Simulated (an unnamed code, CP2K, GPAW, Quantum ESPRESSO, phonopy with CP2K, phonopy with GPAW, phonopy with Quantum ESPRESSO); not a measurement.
# LiSc (Pm-3m): zone-centre modes from displaced atoms

Wanted: relaxed cell and Γ modes of LiSc (Pm-3m), from more than one program.

Method: DFT LDA, scalar-relativistic, plane waves, PAW (first level), in the unnamed code.

The structure was built from a prototype and need not be the compound's stable phase.

## Step 1: The structure

The structure is cubic, space group Pm-3m (No. 221). The conventional cell has a = 3.522 Å, b = 3.522 Å, c = 3.522 Å, α = 90.00°, β = 90.00°, γ = 90.00°. Nearest to Li lie 8 Sc at 3.05 Å. Sc has 8 Li at 3.05 Å nearest. Farther neighbours are not listed.

## Step 2: A first look

A cheap run with smearing and empty bands tells whether the crystal has a gap, which sets the smearing width and the k meshes later on.

The input, input.yaml:

```yaml
crystal:
  lattice:
    - [3.52230651, 0.0, 0.0]
    - [0.0, 3.52230651, 0.0]
    - [0.0, 0.0, 3.52230651]
  atoms:
    - { symbol: Li, position: [0.0, 0.0, 0.0] }
    - { symbol: Sc, position: [0.5, 0.5, 0.5] }
kpoints:
  mp_grid: { grid: [6, 6, 6] }
hamiltonian:
  xc: lda
scf:
  occupations: { method: gaussian, width: 0.1 }
output:
  forces: true
  stress: true
  eigenvalues: true
```

Run with:

```sh
dft run input.yaml --threads 2 --pin off --max-ram 5120MiB --backend cpu --events-out ev --progress --plain --runs-dir out
```

Numbers of over 12 decimals in the logs are rounded to 6 here.

What it wrote:

```text
Engine: dft, aarch64-unknown-linux-gnu
Pseudopotentials: kind: paw
Pseudopotential: Li, paw, valence charge 3, recommended cutoff 420 eV (normal), Li.paw
Pseudopotential: Sc, paw, valence charge 11, recommended cutoff 420 eV (normal), Sc.paw
Functional definition: SPW92
  exchange = slater_x
  correlation = pw_c
Crystal: 2 atoms, lattice volume = 43.700 Å³
Basis set: ecut = 420 eV, 847 PW (Γ)
Bands: 11, of which v1, the nominal top of the filled ones, is band 7 counted from 1 (6 counted from 0)
Symmetry: 48 space group operations
Space group: Pm-3m (ITA 221), of the structure as read, at distance tolerance 3.5e-5 Å
k-points: 20 of 216
Non-local potential: Li, projectors of the file, l = 0: 3, l = 1: 2, l = 2: 1
Non-local potential: Sc, projectors of the file, l = 0: 3, l = 1: 2, l = 2: 3, l = 3: 1
PAW form: soft (Blöchl's): semilocal exchange-correlation on the pseudo side does not see the compensation charge
[...]
E_ewald      = -862.138386
  E_core_change = 0.304923  (= ΣΔE_core)
  E_smearing   = -0.015362  (= −TS)
  E_closure    = 0.000000  (closes the sum)
  Σ components = -2290.120747   (vs F -2290.120747, Δ=0.00e0)
--- Forces (eV/Å), atoms counted from 1 ---
  atom   1  Li    -0.00000000    -0.00000000    -0.00000000
  atom   2  Sc     0.00000000     0.00000000     0.00000000
  max |Σ_I F_I| component: 4.19e-30 eV/Å
--- Stress (GPa, compression-positive) ---
       -3.687458       0.000000       0.000000
        0.000000      -3.687458       0.000000
        0.000000       0.000000      -3.687458
  P = ⅓ Tr σ = -3.6875 GPa (-36.875 kbar)
--- Band table (eV; the first three rows and the last of 20) ---
  k-point 0: bands = [... 3 lower, -22.8669, -22.8669, 1.0420, 5.4706, 5.4706, 7.8630, 7.8630, 7.8630]
  k-point 1: bands = [... 3 lower, -22.8647, -22.8647, 1.3622, 5.4518, 5.5684, 7.5217, 7.5217, 7.8856]
  k-point 2: bands = [... 3 lower, -22.8604, -22.8604, 2.2071, 5.0809, 5.7784, 7.0098, 7.0098, 7.9313]
  k-point 19: bands = [... 3 lower, -22.9449, -22.9449, 4.8097, 4.8097, 4.8097, 8.4909, 8.4909, 9.6521]
[key lines of the parts left out:]
SCF converged after 6 iterations
Free energy (F): -2290.120747 eV
Fermi energy:    5.473094 eV
```

It took 0.42 s on 2 threads of Arm Neoverse V2, shared host; peak memory 0.27 GiB.

Worked out from the results:

```yaml
pressure: -3.687 GPa
volume_per_atom: 21.85 Å³
gap_on_the_k_mesh: 0 eV
```

No gap opens on this mesh, so smearing is kept; the start stands at -3.7 GPa.

## Step 3: Relaxation

Harmonic phonons need atoms free of forces, and the cell at zero pressure is wanted, so the reference level first brings cell and atoms to rest.

input.yaml, the sections that differ from step 2:

```yaml
kpoints:
  mp_grid: { grid: [10, 10, 10] }
relax:
  adjacent_minimum: "off"
  f_tol: 0.005
  max_steps: 80
  cell: { stress_tol: 0.05 }
# crystal, hamiltonian, scf, output: as in step 2
```

What it wrote:

```text
[...]
Crystal: 2 atoms, lattice volume = 43.700 Å³
Basis set: ecut = 420 eV, 847 PW (Γ)
Bands: 11, of which v1, the nominal top of the filled ones, is band 7 counted from 1 (6 counted from 0)
Symmetry: 48 space group operations
[...]
k-points: 56 of 1000
[...]
SCF iter   1: F=—  HF=-2290.139700 eV  |F-HF|=—  |Δ(HF+E_count)|=         —  Δρ=4.43e-3  dr2=6.19e-3  ethr=1.77e-3  ⟨swp⟩=4.0  Hψ=3051  notcnv=0
[...]
SCF iter   6: F=-2290.133805 eV  HF=-2290.133805 eV  |F-HF|=3.45e-8  |Δ(HF+E_count)|=   2.41e-7  Δρ=1.08e-5  dr2=6.12e-8  ethr=7.14e-10  ⟨swp⟩=2.6  Hψ=1976  notcnv=0
SCF 1 converged in 6 iterations: F = -2290.133805 eV  dr2 = 6.12e-8
[...]
relax step   1: F+E_penalty+E_count = -2290.13380546 eV  Δ(F+E_penalty+E_count) = +0.000e0 eV  max|allowed force component| = 4.261e-30 eV/Å  Δτ_max = 0.0000 Å  P = -3.684 GPa  Ω = 43.700 Å³  (6 SCF iters, dr2 threshold 1.00e-7 eV, accepted)
[...]
relax step   2: F+E_penalty+E_count = -2290.18774517 eV  Δ(F+E_penalty+E_count) = -5.394e-2 eV  max|allowed force component| = 3.698e-32 eV/Å  Δτ_max = 0.0000 Å  P = +1.124 GPa  Ω = 38.121 Å³  energy of the carried Pulay correction = +2.075e-4 eV  (5 SCF iters, dr2 threshold 2.00e-7 eV, accepted)
[...]
relax step   4: F+E_penalty+E_count = -2290.19118821 eV  Δ(F+E_penalty+E_count) = -8.845e-5 eV  max|allowed force component| = 4.220e-30 eV/Å  Δτ_max = 0.0000 Å  P = -0.006 GPa  Ω = 39.139 Å³  energy of the carried Pulay correction = +1.675e-4 eV  (4 SCF iters, dr2 threshold 6.83e-8 eV, accepted)
[...]
relax step   5: F+E_penalty+E_count = -2290.19101556 eV  Δ(F+E_penalty+E_count) = +1.726e-4 eV  max|allowed force component| = 3.151e-30 eV/Å  Δτ_max = 0.0000 Å  P = -0.005 GPa  Ω = 39.139 Å³  stress off target by 5.17e-3 GPa  SCF on the basis re-selected at this cell (its energy is not comparable with the rows above)  (5 SCF iters)
basis re-selected at this cell: Δ(F+E_penalty+E_count) = +1.726e-4 eV, ΔP = +0.000 GPa vs the last step (what re-selecting the basis moved, of the pressure what is left beyond the Pulay correction that the steps carried, after the strain that the cell walked since its last selection, with what the two solves' SCF thresholds leave and, on support functions, any second-order correction that the steps lacked; it is no m [...]
SCF converged after 5 iterations
Free energy (F): -2290.191016 eV
[...]
Internal energy: -2290.173756 eV  (E = F + TS)
E sigma→0 (E₀):  -2290.182386 eV
Entropy (-TS):   -0.017259 eV (-8.630 meV/atom)
Fermi energy:    6.367318 eV
[...]
--- Stress (GPa, compression-positive) ---
       -0.005172       0.000000       0.000000
        0.000000      -0.005172       0.000000
        0.000000       0.000000      -0.005172
  P = ⅓ Tr σ = -0.0052 GPa (-0.052 kbar)
--- Band table (eV; the first three rows and the last of 56) ---
  k-point 0: bands = [... 3 lower, -21.7218, -21.7218, 1.7843, 6.3227, 6.3227, 9.0941, 9.0941, 9.0941]
  k-point 1: bands = [... 3 lower, -21.7205, -21.7205, 1.9100, 6.3295, 6.3651, 8.9249, 8.9249, 9.1043]
  k-point 2: bands = [... 3 lower, -21.7172, -21.7172, 2.2690, 6.3014, 6.4799, 8.5562, 8.5562, 9.1310]
  k-point 55: bands = [... 3 lower, -21.8362, -21.8362, 5.5635, 5.5635, 5.5635, 9.8220, 9.8220, 11.0749]
--- Relaxed structure (4 steps of the walk, 4 accepted, 1 SCFs on fresh bases) ---
  F+E_penalty+E_count = -2290.19101556 eV   max|allowed force component| = 3.151e-30 eV/Å   (the final SCF, on the basis selected at the relaxed cell)
  cell:  # Å, volume = 39.1390 Å³
    - [3.395236, 0, 0.0]
    - [0, 3.395236, 0]
    - [0.0, 0, 3.395236]
  atoms:
    - { symbol: Li, position: [0, 0, 0] }
    - { symbol: Sc, position: [0.5, 0.5, 0.5] }
```

Wall time 3.9 s (2 threads); peak memory 0.32 GiB.

The steps of the relaxation:

```csv
step,energy less that of the first step (eV),largest force component (eV/Å),pressure (GPa),volume (Å³)
1,0.0000,0.0000,-3.68,43.70
2,-0.0539,0.0000,1.12,38.12
3,-0.0573,0.0000,-0.17,39.29
4,-0.0574,0.0000,-0.01,39.14
5*,-0.0572,0.0000,-0.01,39.14
```

Relaxation steps marked * repeat the geometry before them on a plane-wave basis chosen anew for their cell, so energy and pressure can jump there.

The run keeps the 48 symmetry operations that it works with, so distortions that break them were not tested.

```csv
"conventional cell, symmetrised",before,after,change
a (Å),3.522,3.395,-3.6 %
b (Å),3.522,3.395,-3.6 %
c (Å),3.522,3.395,-3.6 %
volume (Å³/atom),21.85,19.57,-10.4 %
```

Final coordinates:

```xyz
2
Lattice="3.3952 0.0000 0.0000 0.0000 3.3952 0.0000 0.0000 0.0000 3.3952" Properties=species:S:1:pos:R:3 pbc="T T T"
Li    0.0000    0.0000    0.0000
Sc    1.6976    1.6976    1.6976
```

Worked out from the results:

```
pressure        : -0.005172 GPa
volume per atom : 19.57 Å³
```

## Step 4: Relaxation

The search is taken up again from its last cell.

input.yaml, the sections that differ from step 3:

```yaml
crystal:
  lattice:
    - [3.3952357162, 0.0, 0.0]
    - [0.0, 3.3952357162, 0.0]
    - [0.0, 0.0, 3.3952357162]
  atoms:
    - { symbol: Li, position: [0.0, 0.0, 0.0] }
    - { symbol: Sc, position: [0.5, 0.5, 0.5] }
output:
  forces: true
  stress: true
  eigenvalues: true
  write_density: true
  write_potential: true
  elf: true
  volumetric_format: npy
# kpoints, hamiltonian, scf, relax: as in step 3
```

What it wrote:

```text
[...]
Crystal: 2 atoms, lattice volume = 39.139 Å³
Basis set: ecut = 420 eV, 751 PW (Γ)
Bands: 11, of which v1, the nominal top of the filled ones, is band 7 counted from 1 (6 counted from 0)
Symmetry: 48 space group operations
[...]
k-points: 56 of 1000
[...]
SCF iter   1: F=—  HF=-2290.197383 eV  |F-HF|=—  |Δ(HF+E_count)|=         —  Δρ=4.90e-3  dr2=6.08e-3  ethr=1.77e-3  ⟨swp⟩=4.1  Hψ=3118  notcnv=0
[...]
SCF iter   7: F=-2290.191016 eV  HF=-2290.191016 eV  |F-HF|=7.28e-12  |Δ(HF+E_count)|=  1.05e-10  Δρ=4.01e-7  dr2=4.88e-11  ethr=1.31e-11  ⟨swp⟩=3.1  Hψ=2682  notcnv=0
SCF 1 converged in 7 iterations: F = -2290.191016 eV  dr2 = 4.88e-11
[...]
relax step   1: F+E_penalty+E_count = -2290.19101556 eV  Δ(F+E_penalty+E_count) = +0.000e0 eV  max|allowed force component| = 2.437e-29 eV/Å  Δτ_max = 0.0000 Å  P = -0.005 GPa  Ω = 39.139 Å³  (7 SCF iters, dr2 threshold 1.00e-7 eV, accepted)
[...]
SCF 2 converged in 2 iterations: F = -2290.191016 eV  dr2 = 1.56e-11
relax step   2: F+E_penalty+E_count = -2290.19101556 eV  Δ(F+E_penalty+E_count) = -7.276e-12 eV  max|allowed force component| = 8.464e-30 eV/Å  Δτ_max = 0.0000 Å  P = -0.005 GPa  Ω = 39.139 Å³  stress off target by 5.17e-3 GPa  SCF on the basis re-selected at this cell (its energy is not comparable with the rows above)  (2 SCF iters)
basis re-selected at this cell: Δ(F+E_penalty+E_count) = -7.276e-12 eV, ΔP = +0.000 GPa vs the last step (what re-selecting the basis moved, of the pressure what is left beyond the Pulay correction that the steps carried, after the strain that the cell walked since its last selection, with what the two solves' SCF thresholds leave and, on support functions, any second-order correction that the steps lacked; it is no  [...]
SCF converged after 2 iterations
Free energy (F): -2290.191016 eV
[...]
Internal energy: -2290.173756 eV  (E = F + TS)
E sigma→0 (E₀):  -2290.182386 eV
Entropy (-TS):   -0.017259 eV (-8.630 meV/atom)
Fermi energy:    6.367319 eV
[...]
--- Stress (GPa, compression-positive) ---
       -0.005168       0.000000       0.000000
        0.000000      -0.005168       0.000000
        0.000000       0.000000      -0.005168
  P = ⅓ Tr σ = -0.0052 GPa (-0.052 kbar)
--- Band table (eV; the first three rows and the last of 56) ---
  k-point 0: bands = [... 3 lower, -21.7218, -21.7218, 1.7843, 6.3227, 6.3227, 9.0941, 9.0941, 9.0941]
  k-point 1: bands = [... 3 lower, -21.7205, -21.7205, 1.9100, 6.3295, 6.3651, 8.9249, 8.9249, 9.1043]
  k-point 2: bands = [... 3 lower, -21.7172, -21.7172, 2.2690, 6.3014, 6.4799, 8.5562, 8.5562, 9.1310]
  k-point 55: bands = [... 3 lower, -21.8362, -21.8362, 5.5635, 5.5635, 5.5635, 9.8220, 9.8220, 11.0749]
--- Relaxed structure (1 steps of the walk, 1 accepted, 1 SCFs on fresh bases) ---
[...]
cell:  # Å, volume = 39.1390 Å³
    - [3.3952357162, 0.0, 0.0]
    - [0.0, 3.3952357162, 0.0]
    - [0.0, 0.0, 3.3952357162]
  atoms:
    - { symbol: Li, position: [0.0, 0.0, 0.0] }
    - { symbol: Sc, position: [0.5, 0.5, 0.5] }
```

Elapsed: 1.7 s, on 2 threads; peak memory 0.32 GiB; 3.2 s of CPU time.

Little changed from the start: no atom moved by 0.005 Å and no cell edge by 0.1 %.

Worked out from the results:

```
pressure : -0.005168 GPa
```

## Step 5: Tight relaxation

Linear response wants forces and stress near zero, so the relaxation is tightened. Mesh or smearing change with it, which can move the cell a little.

input.yaml, the sections that differ from step 4:

```yaml
kpoints:
  mp_grid: { grid: [12, 12, 12] }
scf:
  occupations: { method: methfessel_paxton, width: 0.15 }
output:
  forces: true
  stress: true
  eigenvalues: true
relax:
  adjacent_minimum: "off"
  f_tol: 0.001
  max_steps: 60
  cell: { stress_tol: 0.01 }
# crystal, hamiltonian: as in step 4
```

What it wrote:

```text
[...]
Crystal: 2 atoms, lattice volume = 39.139 Å³
Basis set: ecut = 420 eV, 751 PW (Γ)
Bands: 11, of which v1, the nominal top of the filled ones, is band 7 counted from 1 (6 counted from 0)
Symmetry: 48 space group operations
[...]
k-points: 84 of 1728
[...]
SCF iter   1: F=—  HF=-2290.190459 eV  |F-HF|=—  |Δ(HF+E_count)|=         —  Δρ=4.87e-3  dr2=5.65e-3  ethr=1.77e-3  ⟨swp⟩=4.0  Hψ=4381  notcnv=0
[...]
SCF iter   7: F=-2290.184355 eV  HF=-2290.184355 eV  |F-HF|=1.32e-11  |Δ(HF+E_count)|=  1.20e-10  S|Δr|=    0.00e0  Δρ=3.98e-7  dr2=4.89e-11  ethr=9.72e-12  ⟨swp⟩=1.0  Hψ=2765  notcnv=0
SCF 1 converged in 7 iterations: F = -2290.184355 eV  dr2 = 4.89e-11
[...]
relax step   1: F+E_penalty+E_count = -2290.18435485 eV  Δ(F+E_penalty+E_count) = +0.000e0 eV  max|allowed force component| = 7.560e-30 eV/Å  Δτ_max = 0.0000 Å  P = -0.011 GPa  Ω = 39.139 Å³  (7 SCF iters, dr2 threshold 1.00e-7 eV, accepted)
[...]
relax step   2: F+E_penalty+E_count = -2290.18435580 eV  Δ(F+E_penalty+E_count) = -9.502e-7 eV  max|allowed force component| = 2.636e-30 eV/Å  Δτ_max = 0.0000 Å  P = +0.006 GPa  Ω = 39.123 Å³  energy of the carried Pulay correction = +6.574e-7 eV  (4 SCF iters, dr2 threshold 3.24e-10 eV, accepted)
[...]
relax step   3: F+E_penalty+E_count = -2290.18435427 eV  Δ(F+E_penalty+E_count) = +1.531e-6 eV  max|allowed force component| = 3.139e-30 eV/Å  Δτ_max = 0.0000 Å  P = +0.006 GPa  Ω = 39.123 Å³  stress off target by 5.69e-3 GPa  SCF on the basis re-selected at this cell (its energy is not comparable with the rows above)  (4 SCF iters)
[...]
SCF converged after 4 iterations
Stability not checked: this state was not tested for a lower state beside it, because cold or Methfessel-Paxton smearing, or corrected tetrahedra, fill the levels in a way that the test cannot read (fill_not_monotonic; see scf.lower_state_search)
Free energy (F): -2290.184354 eV
[...]
Internal energy: -2290.182452 eV  (E = F + TS)
E sigma→0 (E₀):  -2290.183879 eV
Entropy (-TS):   -0.001902 eV (-0.951 meV/atom)
Fermi energy:    6.362980 eV
[...]
--- Stress (GPa, compression-positive) ---
        0.005687       0.000000      -0.000000
        0.000000       0.005687       0.000000
       -0.000000       0.000000       0.005687
  P = ⅓ Tr σ = 0.0057 GPa (0.057 kbar)
--- Band table (eV; the first three rows and the last of 84) ---
  k-point 0: bands = [... 3 lower, -21.7235, -21.7235, 1.7871, 6.3226, 6.3226, 9.0939, 9.0939, 9.0939]
  k-point 1: bands = [... 3 lower, -21.7226, -21.7226, 1.8747, 6.3283, 6.3522, 8.9732, 8.9732, 9.1010]
  k-point 2: bands = [... 3 lower, -21.7202, -21.7202, 2.1289, 6.3219, 6.4352, 8.6872, 8.6872, 9.1206]
  k-point 83: bands = [... 3 lower, -21.8381, -21.8381, 5.5645, 5.5645, 5.5645, 9.8215, 9.8215, 11.0795]
--- Relaxed structure (2 steps of the walk, 2 accepted, 1 SCFs on fresh bases) ---
[...]
cell:  # Å, volume = 39.1227 Å³
    - [3.394765, 0, 0]
    - [0, 3.394765, 0.0]
    - [0, 0.0, 3.394765]
  atoms:
    - { symbol: Li, position: [0, 0, 0] }
    - { symbol: Sc, position: [0.5, 0.5, 0.5] }
```

Elapsed: 3.2 s, on 2 threads; peak memory 0.34 GiB; 6 s of CPU time.

Little changed from the start: no atom moved by 0.005 Å and no cell edge by 0.1 %.

Worked out from the results:

* pressure: 0.005687 GPa
* volume per atom: 19.56 Å³

The pressure is down to 0.006 GPa, small enough for phonons.

## Step 6: Linear response in the unnamed code

Linear response needs no supercell and no finite shift, so it serves as the reference.

The input, input.yaml:

```yaml
crystal:
  lattice:
    - [3.3947648905, 0.0, 0.0]
    - [0.0, 3.3947648905, 0.0]
    - [0.0, 0.0, 3.3947648905]
  atoms:
    - { symbol: Li, position: [0.0, 0.0, 0.0] }
    - { symbol: Sc, position: [0.5, 0.5, 0.5] }
kpoints:
  mp_grid: { grid: [12, 12, 12] }
hamiltonian:
  xc: lda
scf:
  occupations: { method: fermi_dirac, width: 0.1 }
output:
  eigenvalues: true
phonons:
  method: dfpt
```

What it wrote:

```text
[...]
Crystal: 2 atoms, lattice volume = 39.123 Å³
Basis set: ecut = 420 eV, 751 PW (Γ), exchange–correlation on 48×48×48 points (8 copies of the dense FFT grid, shifted against one another)
Bands: 11, of which v1, the nominal top of the filled ones, is band 7 counted from 1 (6 counted from 0)
Symmetry: 48 space group operations
k-points: 196 of 1728 (irreducible under 8 space group operations, time reversal used)
[...]
SCF iter   1: F=—  HF=-2290.238428 eV  |F-HF|=—  |Δ(HF+E_count)|=         —  Δρ=5.11e-3  dr2=8.22e-3  ethr=1.77e-3  ⟨swp⟩=4.0  Hψ=10931  notcnv=0
[...]
SCF iter   8: F=-2290.231369 eV  HF=-2290.231369 eV  |F-HF|=4.55e-13  |Δ(HF+E_count)|=  3.37e-11  Δρ=2.59e-8  dr2=9.05e-14  ethr=1.00e-12  ⟨swp⟩=4.2  Hψ=7492  notcnv=0
SCF 1 converged in 8 iterations: F = -2290.231369 eV  dr2 = 9.05e-14
[...]
DFPT response loops at Γ: preconditioner auto → Kerker (q_TF=auto, 2.299 Å⁻¹) (partly filled bands, converged f_vac=0.000); β = 1.00, the filter's whole step (`scf.mixing.beta` (0.50) is not read by the response loops under this deck's `scf.mixing.preconditioner`; to damp them name `kerker` or `kerker_dos`, under which they read `scf.mixing.beta`, and type it under 1.00, their step now; both keys bind the ground state too); Broyden in place of MSR1
SCF converged after 8 iterations
Free energy (F): -2290.231369 eV
[...]
Internal energy: -2290.139892 eV  (E = F + TS)
E sigma→0 (E₀):  -2290.185630 eV
Entropy (-TS):   -0.091477 eV (-45.739 meV/atom)
Fermi energy:    6.365447 eV
[...]
--- Band table (eV; the first three rows and the last of 196) ---
  k-point 0: bands = [... 3 lower, -21.6906, -21.6906, 1.7882, 6.3409, 6.3409, 9.1206, 9.1206, 9.1206]
  k-point 1: bands = [... 3 lower, -21.6897, -21.6897, 1.8758, 6.3460, 6.3706, 8.9989, 8.9989, 9.1277]
  k-point 2: bands = [... 3 lower, -21.6873, -21.6873, 2.1301, 6.3376, 6.4540, 8.7109, 8.7109, 9.1473]
  k-point 195: bands = [... 3 lower, -21.8054, -21.8054, 5.5746, 5.5746, 5.5746, 9.8513, 9.8513, 11.0850]
--- Phonons (Γ-DFPT): 2 representative perturbations + reference, on 196 of 1728 k-points (Σ response iterations 6) ---
  k mesh reduced under 8 symmetry operations, with k and −k counted as one. Each operation leaves every solved perturbation unchanged. A smaller set is not used because it would not reduce the number of displacements times k-points to solve
  ASR residual: 1.596e-3 → 0.000e0 eV/Å²; symmetrization residual: 3.787e-7 eV/Å²
  ASR residual per site (eV/Å²): 3.32e-6 1.60e-3
  Γ frequencies (cm⁻¹): 0.00 0.00 0.00 371.57 371.57 371.57
  non-analytic LO–TO correction: not included (Born effective charges unavailable; polar crystals: no LO–TO splitting at Γ)
```

The job ended after 9.4 s (2 threads; peak memory 0.54 GiB).

Worked out from the results:

```
sum-rule residual before enforcement             : 0.001596 eV/Å²
highest optical zone-centre mode (no LO-TO term) : 371.6 cm⁻¹
lowest optical zone-centre mode                  : 371.6 cm⁻¹
```

No LO-TO term; unit eigenvectors of the mass-weighted matrix. Modes at Γ, with each element's share of the kinetic energy:

```csv
mode,frequency (cm⁻¹),symmetry,Li %,Sc %
1,0.0,T1u,13,87
2,0.0,T1u,13,87
3,0.0,T1u,13,87
4,371.6,T1u,87,13
5,371.6,T1u,87,13
6,371.6,T1u,87,13
```

Displacements in mode 5 (371.6 cm⁻¹), the largest set to 1:
```
Li1  0.00  1.00  0.00
Sc2  0.00 -0.15  0.00
```

The lowest optical mode at Γ lies at 372 cm⁻¹.

(Continued in part 2 of 3.)

[Host names and launcher messages were left out of these logs when they were recorded.]

[Logs are printed without paths, hosts, clocks, repeated set-up lines and the standing remarks that a program may print on its own settings, such as how far it seeks lower states.]

[Hosts, paths, dates, database ids (printed as entryN), source tags and the programs' standing remarks are cut or masked in the printed files.]

[This study's Quantum ESPRESSO runs used version 7.5.]
